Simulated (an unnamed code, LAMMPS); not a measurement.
# Glassy 71SiO2-7B2O3-11Na2O-11K2O (mol %) (88 atoms) under strain, part 2 of 5

How stiff is glassy 71SiO2-7B2O3-11Na2O-11K2O (mol %) (88 atoms), and how do its levels respond to strain?

unnamed code; Kohn-Sham DFT, PBE, PAW (set soft_2), plane waves.

The cell: 20 Si, 4 B, 6 Na, 6 K and 52 O. The quench rate of 20 K/ps is many orders above laboratory rates. The starting topology of bonds comes from the classical model. Only the Γ point is sampled.

So far. Step 2 (Single point at the start): The r.m.s. force at the start is 1.3 eV/Å.

## (3) Cell and atoms relaxed

The cell is relaxed with the atoms, since the starting lattice needn't suit this functional.

Input file input.yaml:

```yaml
crystal:
  lattice:
    - [10.88375, 0.0, 0.0]
    - [0.0, 10.88375, 0.0]
    - [0.0, 0.0, 10.88375]
  atoms:
    [... the 88 atom lines of step 2 ...]
kpoints:
  mp_grid: { grid: [1, 1, 1] }
hamiltonian:
  xc: pbe
scf:
  occupations: { method: fermi_dirac, width: 0.025 }
output:
  forces: true
relax:
  f_tol: 0.05
  max_steps: 150
  cell: {}
```

Command:

```bash
$ dft run input.yaml --threads 4 --pin off --max-ram 8192MiB --backend cpu --events-out ev --progress --plain --runs-dir out
```

Numbers of over 12 decimals in the logs are rounded to 6 here.

Output:

```text
[...]
Crystal: 88 atoms, lattice volume = 1289.246 Å³
Basis set: ecut = 420 eV, 25269 PW (Γ), exchange–correlation on 150×150×150 points (8 copies of the dense FFT grid, shifted against one another)
Bands: 344, of which v1, the nominal top of the filled ones, is band 256 counted from 1 (255 counted from 0)
Symmetry: 1 space group operations
[...]
k-points: 1
[...]
SCF iter   1: F=—  HF=-61071.109836 eV  |F-HF|=—  |Δ(HF+E_count)|=         —  Δρ=5.50e-3  dr2=7.58e-1  ethr=1.77e-3  ⟨swp⟩=6.0  Hψ=1593  notcnv=0  defer=77
[...]
SCF iter  11: F=-61070.908568 eV  HF=-61070.908568 eV  |F-HF|=1.46e-8  |Δ(HF+E_count)|=   7.00e-8  Δρ=1.24e-6  dr2=2.65e-8  ethr=1.95e-11  ⟨swp⟩=3.0  Hψ=1060  notcnv=0
SCF 1 converged in 11 iterations: F = -61070.908568 eV  dr2 = 2.65e-8
[...]
relax step   1: F+E_penalty+E_count = -61070.90856821 eV  Δ(F+E_penalty+E_count) = +0.000e0 eV  max|allowed force component| = 3.863e0 eV/Å  Δτ_max = 0.0000 Å  P = -0.904 GPa  Ω = 1289.246 Å³  (11 SCF iters, dr2 threshold 1.00e-7 eV, accepted)
[... from here on, the SCF cycles and remarks between the steps are left out ...]
relax step   2: F+E_penalty+E_count = -61076.61985221 eV  Δ(F+E_penalty+E_count) = -5.711e0 eV  max|allowed force component| = 2.739e0 eV/Å  Δτ_max = 0.1942 Å  P = -0.410 GPa  Ω = 1261.465 Å³  energy of the carried Pulay correction = +8.091e-2 eV  (8 SCF iters, dr2 threshold 8.80e-6 eV, accepted)
relax step   3: F+E_penalty+E_count = -61080.03378754 eV  Δ(F+E_penalty+E_count) = -3.414e0 eV  max|allowed force component| = 8.900e-1 eV/Å  Δτ_max = 0.1950 Å  P = +0.044 GPa  Ω = 1241.505 Å³  energy of the carried Pulay correction = +1.401e-1 eV  (7 SCF iters, dr2 threshold 8.80e-6 eV, accepted)
relax step   4: F+E_penalty+E_count = -61081.24740507 eV  Δ(F+E_penalty+E_count) = -1.214e0 eV  max|allowed force component| = 5.213e-1 eV/Å  Δτ_max = 0.1948 Å  P = +0.049 GPa  Ω = 1233.532 Å³  energy of the carried Pulay correction = +1.641e-1 eV  (7 SCF iters, dr2 threshold 8.80e-6 eV, accepted)
relax step   5: F+E_penalty+E_count = -61081.85521405 eV  Δ(F+E_penalty+E_count) = -6.078e-1 eV  max|allowed force component| = 3.015e-1 eV/Å  Δτ_max = 0.1949 Å  P = -0.033 GPa  Ω = 1231.739 Å³  energy of the carried Pulay correction = +1.695e-1 eV  (7 SCF iters, dr2 threshold 8.80e-6 eV, accepted)
relax step   6: F+E_penalty+E_count = -61082.24016939 eV  Δ(F+E_penalty+E_count) = -3.850e-1 eV  max|allowed force component| = 2.500e-1 eV/Å  Δτ_max = 0.1963 Å  P = -0.049 GPa  Ω = 1234.364 Å³  energy of the carried Pulay correction = +1.616e-1 eV  (7 SCF iters, dr2 threshold 5.68e-6 eV, accepted)
relax step   7: F+E_penalty+E_count = -61082.45284108 eV  Δ(F+E_penalty+E_count) = -2.127e-1 eV  max|allowed force component| = 2.369e-1 eV/Å  Δτ_max = 0.1956 Å  P = -0.139 GPa  Ω = 1239.931 Å³  energy of the carried Pulay correction = +1.448e-1 eV  (7 SCF iters, dr2 threshold 3.91e-6 eV, accepted)
relax step   8: F+E_penalty+E_count = -61082.55634822 eV  Δ(F+E_penalty+E_count) = -1.035e-1 eV  max|allowed force component| = 2.470e-1 eV/Å  Δτ_max = 0.1954 Å  P = -0.035 GPa  Ω = 1242.899 Å³  energy of the carried Pulay correction = +1.360e-1 eV  (7 SCF iters, dr2 threshold 3.51e-6 eV, accepted)
relax step   9: F+E_penalty+E_count = -61082.62988697 eV  Δ(F+E_penalty+E_count) = -7.354e-2 eV  max|allowed force component| = 2.334e-1 eV/Å  Δτ_max = 0.1975 Å  P = -0.003 GPa  Ω = 1243.706 Å³  energy of the carried Pulay correction = +1.336e-1 eV  (7 SCF iters, dr2 threshold 3.81e-6 eV, accepted)
relax step  10: F+E_penalty+E_count = -61082.68838880 eV  Δ(F+E_penalty+E_count) = -5.850e-2 eV  max|allowed force component| = 1.732e-1 eV/Å  Δτ_max = 0.1889 Å  P = -0.048 GPa  Ω = 1245.251 Å³  energy of the carried Pulay correction = +1.290e-1 eV  (7 SCF iters, dr2 threshold 3.41e-6 eV, accepted)
relax step  11: F+E_penalty+E_count = -61082.73228061 eV  Δ(F+E_penalty+E_count) = -4.389e-2 eV  max|allowed force component| = 1.886e-1 eV/Å  Δτ_max = 0.1764 Å  P = -0.014 GPa  Ω = 1246.389 Å³  energy of the carried Pulay correction = +1.256e-1 eV  (7 SCF iters, dr2 threshold 1.87e-6 eV, accepted)
relax step  12: F+E_penalty+E_count = -61082.76304487 eV  Δ(F+E_penalty+E_count) = -3.076e-2 eV  max|allowed force component| = 1.888e-1 eV/Å  Δτ_max = 0.1068 Å  P = -0.029 GPa  Ω = 1249.197 Å³  energy of the carried Pulay correction = +1.172e-1 eV  (7 SCF iters, dr2 threshold 2.22e-6 eV, accepted)
relax step  13: F+E_penalty+E_count = -61082.78566923 eV  Δ(F+E_penalty+E_count) = -2.262e-2 eV  max|allowed force component| = 1.327e-1 eV/Å  Δτ_max = 0.1213 Å  P = -0.065 GPa  Ω = 1252.976 Å³  energy of the carried Pulay correction = +1.060e-1 eV  (7 SCF iters, dr2 threshold 2.23e-6 eV, accepted)
relax step  14: F+E_penalty+E_count = -61082.80340048 eV  Δ(F+E_penalty+E_count) = -1.773e-2 eV  max|allowed force component| = 1.332e-1 eV/Å  Δτ_max = 0.0892 Å  P = +0.035 GPa  Ω = 1255.421 Å³  energy of the carried Pulay correction = +9.875e-2 eV  (7 SCF iters, dr2 threshold 1.10e-6 eV, accepted)
[...]
relax step  25: F+E_penalty+E_count = -61082.91062530 eV  Δ(F+E_penalty+E_count) = -1.282e-2 eV  max|allowed force component| = 1.853e-1 eV/Å  Δτ_max = 0.1046 Å  P = +0.113 GPa  Ω = 1259.188 Å³  energy of the carried Pulay correction = +8.762e-2 eV  (8 SCF iters, dr2 threshold 3.83e-7 eV, accepted)
[...]
relax step  37: F+E_penalty+E_count = -61083.35072889 eV  Δ(F+E_penalty+E_count) = -3.537e-2 eV  max|allowed force component| = 4.479e-1 eV/Å  Δτ_max = 0.1961 Å  P = +0.021 GPa  Ω = 1264.001 Å³  energy of the carried Pulay correction = +7.345e-2 eV  (7 SCF iters, dr2 threshold 3.78e-6 eV, accepted)
relax step  38: F+E_penalty+E_count = -61083.30448715 eV  Δ(F+E_penalty+E_count) = +4.624e-2 eV  max|allowed force component| = 1.538e0 eV/Å  Δτ_max = 0.1479 Å  P = +0.366 GPa  Ω = 1261.670 Å³  energy of the carried Pulay correction = +8.031e-2 eV  (7 SCF iters, dr2 threshold 8.80e-6 eV, rejected (line search))
relax step  39: F+E_penalty+E_count = -61083.40148099 eV  Δ(F+E_penalty+E_count) = -5.075e-2 eV  max|allowed force component| = 2.410e-1 eV/Å  Δτ_max = 0.0739 Å  P = +0.035 GPa  Ω = 1262.366 Å³  energy of the carried Pulay correction = +7.826e-2 eV  (12 SCF iters, accepted)
relax step  40: F+E_penalty+E_count = -61083.42939070 eV  Δ(F+E_penalty+E_count) = -2.791e-2 eV  max|allowed force component| = 1.846e-1 eV/Å  Δτ_max = 0.0969 Å  P = -0.002 GPa  Ω = 1262.405 Å³  energy of the carried Pulay correction = +7.814e-2 eV  (7 SCF iters, dr2 threshold 3.63e-6 eV, accepted)
relax step  41: F+E_penalty+E_count = -61083.44630951 eV  Δ(F+E_penalty+E_count) = -1.692e-2 eV  max|allowed force component| = 1.836e-1 eV/Å  Δτ_max = 0.1500 Å  P = +0.025 GPa  Ω = 1259.995 Å³  energy of the carried Pulay correction = +8.524e-2 eV  (7 SCF iters, dr2 threshold 2.13e-6 eV, accepted)
relax step  42: F+E_penalty+E_count = -61083.46092209 eV  Δ(F+E_penalty+E_count) = -1.461e-2 eV  max|allowed force component| = 7.503e-2 eV/Å  Δτ_max = 0.0920 Å  P = +0.002 GPa  Ω = 1260.209 Å³  energy of the carried Pulay correction = +8.461e-2 eV  (7 SCF iters, dr2 threshold 2.11e-6 eV, accepted)
relax step  43: F+E_penalty+E_count = -61083.46588025 eV  Δ(F+E_penalty+E_count) = -4.958e-3 eV  max|allowed force component| = 5.980e-2 eV/Å  Δτ_max = 0.0593 Å  P = +0.002 GPa  Ω = 1260.037 Å³  energy of the carried Pulay correction = +8.512e-2 eV  (7 SCF iters, dr2 threshold 3.52e-7 eV, accepted)
relax step  44: F+E_penalty+E_count = -61083.47001471 eV  Δ(F+E_penalty+E_count) = -4.134e-3 eV  max|allowed force component| = 5.175e-2 eV/Å  Δτ_max = 0.0237 Å  P = -0.006 GPa  Ω = 1259.947 Å³  energy of the carried Pulay correction = +8.538e-2 eV  (7 SCF iters, dr2 threshold 2.23e-7 eV, accepted)
relax step  45: F+E_penalty+E_count = -61083.47666205 eV  Δ(F+E_penalty+E_count) = -6.647e-3 eV  max|allowed force component| = 4.434e-2 eV/Å  Δτ_max = 0.0519 Å  P = -0.028 GPa  Ω = 1259.251 Å³  energy of the carried Pulay correction = +8.743e-2 eV  (8 SCF iters, dr2 threshold 1.67e-7 eV, accepted)
relax step  46: F+E_penalty+E_count = -61083.45806799 eV  Δ(F+E_penalty+E_count) = +1.859e-2 eV  max|allowed force component| = 4.368e-2 eV/Å  Δτ_max = 0.0000 Å  P = -0.065 GPa  Ω = 1259.251 Å³  stress off target by 2.71e-1 GPa  SCF on the basis re-selected at this cell (its energy is not comparable with the rows above)  (7 SCF iters)
relax step  47: F+E_penalty+E_count = -61083.46978492 eV  Δ(F+E_penalty+E_count) = -1.172e-2 eV  max|allowed force component| = 4.380e-2 eV/Å  Δτ_max = 0.0225 Å  P = +0.006 GPa  Ω = 1257.855 Å³  energy of the carried Pulay correction = +4.218e-3 eV  (7 SCF iters, dr2 threshold 1.84e-7 eV, accepted)
relax step  48: F+E_penalty+E_count = -61083.46796397 eV  Δ(F+E_penalty+E_count) = +1.821e-3 eV  max|allowed force component| = 4.389e-2 eV/Å  Δτ_max = 0.0000 Å  P = +0.002 GPa  Ω = 1257.855 Å³  stress off target by 1.90e-2 GPa  SCF on the basis re-selected at this cell (its energy is not comparable with the rows above)  (6 SCF iters)
[...]
SCF converged after 6 iterations
Free energy (F): -61083.467964 eV
[...]
Internal energy: -61083.467964 eV  (E = F + TS)
E sigma→0 (E₀):  -61083.467964 eV
Fermi energy:    5.574099 eV
[...]
--- Forces (eV/Å), atoms counted from 1 ---
  atom   1  Si     0.01599052    -0.00675821     0.02515105
  atom   2  Si    -0.01843719     0.00364501    -0.00415211
  atom   3  Si     0.03733182     0.03106506    -0.02055730
  atom   4  Si    -0.02487163    -0.02267022     0.00662576
  atom   5  Si    -0.00726634    -0.01534661     0.00285729
  atom   6  Si     0.01651778    -0.02570253     0.03639978
  atom   7  Si    -0.01371784    -0.00940500     0.00395852
  atom   8  Si    -0.00018172    -0.00690535     0.01999302
  atom   9  Si     0.01934593    -0.00688389    -0.00798484
  atom  10  Si    -0.00191697     0.01031182     0.00144387
  atom  11  Si    -0.02056601    -0.01660621     0.01327560
  atom  12  Si     0.00588947     0.01293714     0.01606370
  atom  13  Si     0.01310461     0.00330966    -0.01381456
  atom  14  Si     0.04000649     0.02195288    -0.00467108
[...]
atom  87  O     -0.00390269    -0.02568120     0.00145138
  atom  88  O      0.00294696     0.02497261    -0.00517652
  max |Σ_I F_I| component: 2.42e-5 eV/Å
--- Stress (GPa, compression-positive) ---
        0.001945      -0.010708      -0.011754
       -0.010716       0.009545      -0.006732
       -0.011758      -0.006726      -0.005362
  P = ⅓ Tr σ = 0.0020 GPa (0.020 kbar)
--- Relaxed structure (46 steps of the walk, 45 accepted, 2 SCFs on fresh bases) ---
  F+E_penalty+E_count = -61083.46796397 eV   max|allowed force component| = 4.389e-2 eV/Å   (the final SCF, on the basis selected at the relaxed cell)
  cell:  # Å, volume = 1257.8554 Å³
    - [11.047981, 0.205203, -0.149440]
    - [0.205203, 10.734072, -0.309732]
    - [-0.149440, -0.309732, 10.621344]
  atoms:
    - { symbol: Si, position: [0.508139, 0.960467, 0.017844] }
    - { symbol: Si, position: [0.123466, 0.095158, 0.180311] }
    - { symbol: Si, position: [0.146442, 0.874534, 0.523906] }
    - { symbol: Si, position: [0.251411, 0.471831, 0.174023] }
[...]
- { symbol: O, position: [0.732163, 0.729631, 0.061451] }
```

Wall time 4.9 min (4 threads of Intel Xeon Platinum 8488C (Sapphire Rapids), shared host); peak memory 1.7 GiB.

The relaxation converged after 46 steps, with a largest force component of 0.044 eV/Å.

## (4) Single point at the relaxed geometry

One more single point at the end of the walk gives the fuller output and checks the residual forces.

Input file input.yaml:

```yaml
crystal:
  lattice:
    - [11.04798, 0.2052, -0.14944]
    - [0.2052, 10.73407, -0.30973]
    - [-0.14944, -0.30973, 10.62134]
  atoms:
    - { symbol: Si, position: [0.50814, 0.96047, 0.01784] }
    - { symbol: Si, position: [0.12347, 0.09516, 0.18031] }
    - { symbol: Si, position: [0.14644, 0.87453, 0.52391] }
    - { symbol: Si, position: [0.25141, 0.47183, 0.17402] }
    - { symbol: Si, position: [0.75484, 0.73154, 0.21371] }
    - { symbol: Si, position: [0.62379, 0.70809, 0.95255] }
    [... 76 atom lines left out ...]
    - { symbol: O, position: [0.78347, 0.46693, 0.69898] }
    - { symbol: O, position: [0.00395, 0.04346, 0.81751] }
    - { symbol: O, position: [0.83537, 0.66764, 0.57462] }
    - { symbol: O, position: [0.22481, 0.11444, 0.86265] }
    - { symbol: O, position: [0.2248, 0.12764, 0.29112] }
    - { symbol: O, position: [0.73216, 0.72963, 0.06145] }
kpoints:
  mp_grid: { grid: [1, 1, 1] }
hamiltonian:
  xc: pbe
scf:
  occupations: { method: fermi_dirac, width: 0.025 }
output:
  forces: true
  stress: true
  populations: true
  dos:
    method: { smearing: { sigma: 0.1 } }
    de: 0.1
    projected: { site_lists: { B: [B], K: [K], Na: [Na], O: [O], Si: [Si] } }
  eigenvalues: true
  write_density: true
  write_potential: true
  volumetric_format: npy
```

Output:

```text
[...]
Crystal: 88 atoms, lattice volume = 1257.855 Å³
Basis set: ecut = 420 eV, 24577 PW (Γ), exchange–correlation on 150×144×144 points (8 copies of the dense FFT grid, shifted against one another)
Bands: 344, of which v1, the nominal top of the filled ones, is band 256 counted from 1 (255 counted from 0)
Symmetry: 1 space group operations
[...]
k-points: 1
[...]
SCF iter   1: F=—  HF=-61083.480731 eV  |F-HF|=—  |Δ(HF+E_count)|=         —  Δρ=2.46e-3  dr2=1.03e-1  ethr=1.77e-3  ⟨swp⟩=6.0  Hψ=1575  notcnv=0  defer=70
[...]
SCF iter   9: F=-61083.467949 eV  HF=-61083.467949 eV  |F-HF|=1.14e-8  |Δ(HF+E_count)|=   1.17e-7  Δρ=1.80e-6  dr2=4.02e-8  ethr=1.95e-11  ⟨swp⟩=21.0  Hψ=3129  notcnv=0
SCF 1 converged in 9 iterations: F = -61083.467949 eV  dr2 = 4.02e-8
[...]
SCF converged after 9 iterations
Free energy (F): -61083.467949 eV
[...]
Internal energy: -61083.467949 eV  (E = F + TS)
E sigma→0 (E₀):  -61083.467949 eV
Fermi energy:    5.574150 eV
[...]
--- Forces (eV/Å), atoms counted from 1 ---
  atom   1  Si     0.01705883    -0.00864709     0.02737557
  atom   2  Si    -0.02156863     0.00369180    -0.00319171
  atom   3  Si     0.03758662     0.03284569    -0.02308952
  atom   4  Si    -0.02424736    -0.02050367     0.00729985
  atom   5  Si    -0.00732834    -0.01632389     0.00256040
  atom   6  Si     0.01708055    -0.02495275     0.03649078
  atom   7  Si    -0.01504516    -0.00890513     0.00561060
  atom   8  Si    -0.00098989    -0.00654169     0.01970679
  atom   9  Si     0.01806138    -0.00827635    -0.00678357
  atom  10  Si     0.00122525     0.00829886    -0.00014346
  atom  11  Si    -0.01942112    -0.01931479     0.01570552
  atom  12  Si     0.00575361     0.01133468     0.01584844
  atom  13  Si     0.01460279     0.00538567    -0.01422689
  atom  14  Si     0.04055808     0.02149811    -0.00279171
[...]
atom  87  O     -0.00346616    -0.02622325     0.00186795
  atom  88  O      0.00375219     0.02515809    -0.00409572
  max |Σ_I F_I| component: 2.20e-5 eV/Å
--- Stress (GPa, compression-positive) ---
        0.003262      -0.010131      -0.011539
       -0.010139       0.009937      -0.006458
       -0.011543      -0.006452      -0.005437
  P = ⅓ Tr σ = 0.0026 GPa (0.026 kbar)
--- Band table (eV) ---
[...]
--- Löwdin populations: 88 sites ---
  site symbol       q [e]
     0     Si      2.2758
     1     Si      2.2381
     2     Si      2.3306
[...]
87      O      6.8142
  spilling = 0.010559 (of n_electrons = 512.000000)
```

It took 10 s on 4 threads; peak memory 1.6 GiB; 37 s of CPU time.

The run gave:

```
free energy                                      : -61083.4679 eV
free energy per atom                             : -694.1303 eV/atom
SCF cycles                                       : 9
pressure                                         : 0.002587 GPa
r.m.s. force component                           : 0.01389 eV/Å
longest force                                    : 0.055 eV/Å
Fermi energy                                     : 5.574 eV
gap (highest filled to lowest empty level) : 2.795 eV
spilling of the projection                       : 0.01056
```

[end of part 2 of 5]

[Logs are printed without paths, hosts, clocks, repeated set-up lines and the standing remarks that a program may print on its own settings, such as how far it seeks lower states.]

[Hosts, paths, dates, database ids (printed as entryN), source tags and the programs' standing remarks are cut or masked in the printed files.]
